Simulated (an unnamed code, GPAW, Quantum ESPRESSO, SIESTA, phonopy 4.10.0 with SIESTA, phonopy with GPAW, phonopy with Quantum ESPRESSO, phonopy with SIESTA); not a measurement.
# Be3Al (Fm-3m): frozen phonons in the unit cell, part 2 of 2

Is this structure of Be3Al (Fm-3m) stable at the zone centre, and do the programs agree?

Quantum ESPRESSO 7.5; DFT LDA, scalar-relativistic, plane waves, JTH PAW pseudopotentials (first level; the others are named where they enter).

So far, highest optical zone-centre mode (no LO-TO term) (cm⁻¹): step 5 (force constants by phonopy, Quantum ESPRESSO LDA (own cell)) 464; step 8 (from forces to phonons, GPAW LDA (own cell)) 458; step 11 (force constants by phonopy, SIESTA PBEsol DZP) 498.

The structure was built from a prototype and need not be the compound's stable phase.

### 13. Displaced cells, SIESTA PBEsol SZP

Strictly confined atomic orbitals (SZP) keep the basis small; forces then carry an error of the basis and a ripple from the real-space grid.

This step: DFT PBEsol, numerical atomic orbitals (SZP), PseudoDojo norm-conserving pseudopotentials converted to PSML (SIESTA 5.4.2).

forces.py

```python
import os
import numpy as np
from ase.io import read, write
from ase.units import Rydberg
from ase.calculators.siesta import Siesta
from ase.calculators.siesta.parameters import Species
from glob import glob

def calculator(label):
    return Siesta(label='siesta', directory=label, command='mpirun -n 2 siesta < PREFIX.fdf > PREFIX.out', xc='PBEsol', basis_set='SZP',
                  energy_shift=0.01 * Rydberg, mesh_cutoff=800 * Rydberg, spin='non-polarized', pseudo_path=os.path.abspath('pseudo'), symlink_pseudos=True,
                  species=[Species(symbol=e, basis_set='SZP', pseudopotential=e + '.psml') for e in ['Al', 'Be']],
                  fdf_arguments={'kgrid.MonkhorstPack': ['14 0 0 0.0', '0 14 0 0.0', '0 0 14 0.0'], 'SCF.DM.Tolerance': 1e-6, 'MaxSCFIterations': 200, 'SCF.MustConverge': True,
                                 'ElectronicTemperature': '0.1 eV', 'SCF.Mixer.Weight': 0.2, 'SCF.Mixer.History': 8, 'Diag.ParallelOverK': True, 'PAO.Polarization.NonPerturbative': True,
                                 'Grid.CellSampling': ['0.5 0.5 0.0', '0.5 0.0 0.5', '0.0 0.5 0.5']})

forces = []
for name in sorted(glob('POSCAR-*')):
    atoms = read(name, format='vasp')
    atoms.calc = calculator(name.replace('POSCAR', 'disp'))
    forces.append(atoms.get_forces())
    print(name, 'energy', round(atoms.get_potential_energy(), 6), 'eV  largest force', round(float(abs(forces[-1]).max()), 5), 'eV/A', flush=True)
np.save('forces.npy', np.array(forces))
```

POSCAR

```
Al Be
 1.0000000000000000
    -2.7118307999999991    0.0000000000000000    2.7118307999999991
     0.0000000000000000    2.7118307999999991    2.7118307999999995
    -2.7118307999999991    2.7118307999999991    0.0000000000000000
 Al  Be 
   1   3
Direct
 -0.0000000000000000  0.0000000000000000  0.0000000000000000
  0.5000000000000000  0.5000000000000001  0.4999999999999999
  0.7499999999999999  0.7500000000000000  0.7499999999999999
  0.2500000000000000  0.2500000000000001  0.2499999999999999
```

displace.py

```python
import phonopy
from phonopy.interface.calculator import read_crystal_structure, write_supercells_with_displacements

cell, info = read_crystal_structure('POSCAR', interface_mode='vasp')
ph = phonopy.Phonopy(cell, supercell_matrix=[1, 1, 1], primitive_matrix='P')
ph.generate_displacements(distance=0.02)
write_supercells_with_displacements('vasp', ph.supercell, ph.supercells_with_displacements)
ph.save('phonopy_disp.yaml')
print(len(ph.supercells_with_displacements), 'displaced supercells of', len(ph.supercell), 'atoms')
```

Command:

```bash
$ python displace.py
$ python forces.py
```

Numbers from this step:

```
net force left over, by displaced cell : 8.00e-5, 5.20e-4, 6.90e-4 eV/Å
```

The largest force components lie between 0.044 and 0.14 eV/Å.

### 14. Force constants by phonopy, SIESTA PBEsol SZP

phonons.py

```python
import numpy as np
import phonopy

ph = phonopy.load('phonopy_disp.yaml', produce_fc=False, is_nac=False)
f = np.load('forces.npy')
ph.forces = f - f.mean(axis=1, keepdims=True)
ph.produce_force_constants()
ph.symmetrize_force_constants()
ph.run_qpoints([[0, 0, 0]])
print('THz', np.round(ph.qpoints.frequencies[0], 3))
ph.set_irreps([0, 0, 0], degeneracy_tolerance=0.05)
ph.show_irreps()
```

Command:

```bash
$ python phonons.py
```

Numbers from this step:

```
highest optical zone-centre mode (no LO-TO term) : 501.6 cm⁻¹
lowest optical zone-centre mode                  : 252.8 cm⁻¹
```

No LO-TO term; unit eigenvectors of the mass-weighted matrix. The modes at Γ (shares of kinetic energy by element, %):

```csv
mode,frequency (cm⁻¹),symmetry,Al %,Be %
1,0.0,T1u,50,50
2,0.0,T1u,50,50
3,0.0,T1u,50,50
4,252.8,T2g,0,100
5,252.8,T2g,0,100
6,252.8,T2g,0,100
7,324.9,T1u,20,80
8,324.9,T1u,20,80
9,324.9,T1u,20,80
10,501.6,T1u,30,70
11,501.6,T1u,30,70
12,501.6,T1u,30,70
```

The highest optical mode goes from 464 cm⁻¹ in the first level to 502 cm⁻¹ in the same cell, which was relaxed with LDA and not with PBEsol.

### 15. The two compared: Quantum ESPRESSO LDA JTH PAW 50 (own cell) and SIESTA PBEsol SZP

The SIESTA run has an energy shift of 0.01 Ry.

Numbers from this step:

```yaml
root_mean_square_difference: 97.2 cm⁻¹
largest_difference: 127.2 cm⁻¹
```

Optical modes, paired by symmetry label. Frequencies side by side, by row:

```csv
q (reciprocal lattice),mode,Quantum ESPRESSO LDA JTH PAW 50 (own cell) (cm⁻¹),SIESTA PBEsol SZP (cm⁻¹)
0 0 0,4,149.3,252.8
0 0 0,5,149.3,252.8
0 0 0,6,149.3,252.8
0 0 0,7,197.7,324.9
0 0 0,8,197.7,324.9
0 0 0,9,197.7,324.9
0 0 0,10,463.7,501.6
0 0 0,11,463.7,501.6
0 0 0,12,463.7,501.6
```

The largest difference on the solved modes is 127.2 cm⁻¹, 27 % of the first level's highest frequency, on a mode that goes from 198 to 325 cm⁻¹.

### 16. All levels side by side

Results are set side by side.

Optical modes at the zone centre, no LO-TO term. Levels:

```csv
level,volume (Å³/atom),highest (cm⁻¹),median (cm⁻¹),lowest optical (cm⁻¹),imaginary modes
Quantum ESPRESSO LDA JTH PAW 50 (own cell),9.971,463.7,197.7,149.3,0
GPAW LDA 650 (own cell),10.06,457.8,188.9,139.7,0
SIESTA PBEsol DZP,9.971,498.5,306.4,237.9,0
SIESTA PBEsol SZP,9.971,501.6,324.9,252.8,0
```

The highest mode spans 457.8 to 501.6 cm⁻¹ over the rows.

### 17. Results

| Item | Value |
| --- | --- |
| space group after relaxation | Fm-3m |
| highest and lowest optical mode, Quantum ESPRESSO LDA JTH PAW 50 (own cell) | 464 and 149 cm⁻¹ |
| highest and lowest optical mode, GPAW LDA 650 (own cell) | 458 and 140 cm⁻¹ |
| highest and lowest optical mode, SIESTA PBEsol DZP | 498 and 238 cm⁻¹ |
| highest and lowest optical mode, SIESTA PBEsol SZP | 502 and 253 cm⁻¹ |
| highest optical zone-centre mode (no LO-TO term) (first level) | 463.7 cm⁻¹ |

With Quantum ESPRESSO LDA the optical modes of Be3Al at the zone centre run from 149 to 464 cm⁻¹, so it is stable at Γ. In the first level's cell, SIESTA PBEsol DZP misses Quantum ESPRESSO LDA JTH PAW 50 by 18 %, and SIESTA PBEsol SZP, the farthest, misses it by 21 % of its highest frequency (root mean square). Each in its own relaxed cell, GPAW LDA 650 misses Quantum ESPRESSO LDA JTH PAW 50 by 1.8 % of its highest frequency (root mean square). Of the further levels SIESTA PBEsol DZP and SIESTA PBEsol SZP stand closest, 3.0 % apart by the same measure, nearer to each other than either is to the first. No row of the table has an imaginary mode at the zone centre; other wavevectors were not solved. These are harmonic frequencies at zero temperature: anharmonic shifts and linewidths and thermal expansion are left out. In a metal the frequencies hang on the k mesh and the smearing, most of all near Kohn anomalies. The runs are without spin polarisation, although the cell has an odd electron count or an open d or f shell, so a magnetic state was not tested. The unnamed code's run uses PAW files made for PBE under another functional. The structure is a hypothetical one, built on a prototype. The electrons are smeared by 0.1 eV in the forces, which acts like an electron temperature; in a metal or semimetal, modes can move by several per cent with it and with the k mesh.

[Host names and launcher messages were left out of these logs when they were recorded.]

[Logs are printed without paths, hosts, clocks, repeated set-up lines and the standing remarks that a program may print on its own settings, such as how far it seeks lower states.]

[Hosts, paths, dates, database ids (printed as entryN), source tags and the programs' standing remarks are cut or masked in the printed files.]
